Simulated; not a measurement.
# 1T-CdBrI monolayer: dipole of the cell against applied field, fitted and tested on a withheld row

System: 1T-CdBrI monolayer, 1 I, 1 Cd and 1 Br in the cell. Cell as run: a = 4.040, b = 4.040, c = 21.226 Å, angles 90.0, 90.0, 120.0°, 3 atoms. From the study “1T-CdBrI monolayer in a perpendicular field”.

Method: plane-wave DFT, LDA, built-in PAW; response to a field along the normal, atoms held. The program's warnings: xc potential rough in thin density. Semilocal functionals give gaps that are too small, and excitons are not included. The field series itself is without spin-orbit coupling.

Results; the value marked ? is withheld:

| applied field (V/Å) | dipole of the cell (e·Å) |
| --- | --- |
| -0.25 | -0.1185 |
| -0.03 | -0.0322 |
| 0 | -0.0205 |
| 0.03 | -0.0087 |
| 0.15 | ? |
| 0.25 | 0.0777 |

What dipole of the cell should the row at applied field = 0.15 V/Å hold? Fit a suitable law to the other rows.

**Law.** In a weak field the induced dipole is proportional to the field, so the points should lie on a straight line whose intercept is the permanent dipole. In symbols, p = c0 + c1 F, with dipole of the cell in e·Å.

**Fit.** Least squares on 5 rows: the means are 0 for F and -0.02044 for the value; the sums about the means are Sxx = 0.1268 and Sxy = 0.049755. So c1 = Sxy/Sxx = 0.39239 and c0 = -0.02044 − c1 × 0 = -0.02044.

| applied field (V/Å) | computed | fit | computed − fit |
| --- | --- | --- | --- |
| -0.25 | -0.1185 | -0.11854 | 0.00004 |
| -0.03 | -0.0322 | -0.03221 | 0.00001 |
| 0 | -0.0205 | -0.02044 | -0.00006 |
| 0.03 | -0.0087 | -0.00867 | -0.00003 |
| 0.25 | 0.0777 | 0.07766 | 0.00004 |

The slope, 0.392 e Å²/V, is the response of the cell; times 14.40 eV Å it is a polarisability volume α of 5.65 Å³. Over the cell's area of 14.14 Å², 4πα/A = 5.02 Å, which in a slab model is d (1 − 1/ε).

**Prediction.** At applied field = 0.15 V/Å the law predicts 0.03842 e·Å. The computed value is 0.0384 e·Å, within one unit of its last digit of the prediction. The row lies between fitted rows, so this is an interpolation. The miss is of the size of the rounding of the printed values.

Wall times in the study that this comes from, which may hold more runs than are used here (LDA, CdIBr, 3 atoms, k-mesh 12×12×1, cutoff 420 eV), all on 4 threads of Intel Xeon Platinum 8488C (Sapphire Rapids), shared host:

| run | runs | wall time |
| --- | --- | --- |
| SCF, bands and DOS | 2 | 9.2 to 9.7 s each |
| SCF and bands | 4 | 5.4 to 5.7 s each |

[Hosts, paths, dates, database ids (printed as entryN), source tags and the programs' standing remarks are cut or masked in the printed files.]

[Maps of the electrostatic potential energy from the program leave out the sawtooth potential of an applied field or a dipole correction, so their vacuum need not be flat; planar profiles and work functions include it.]
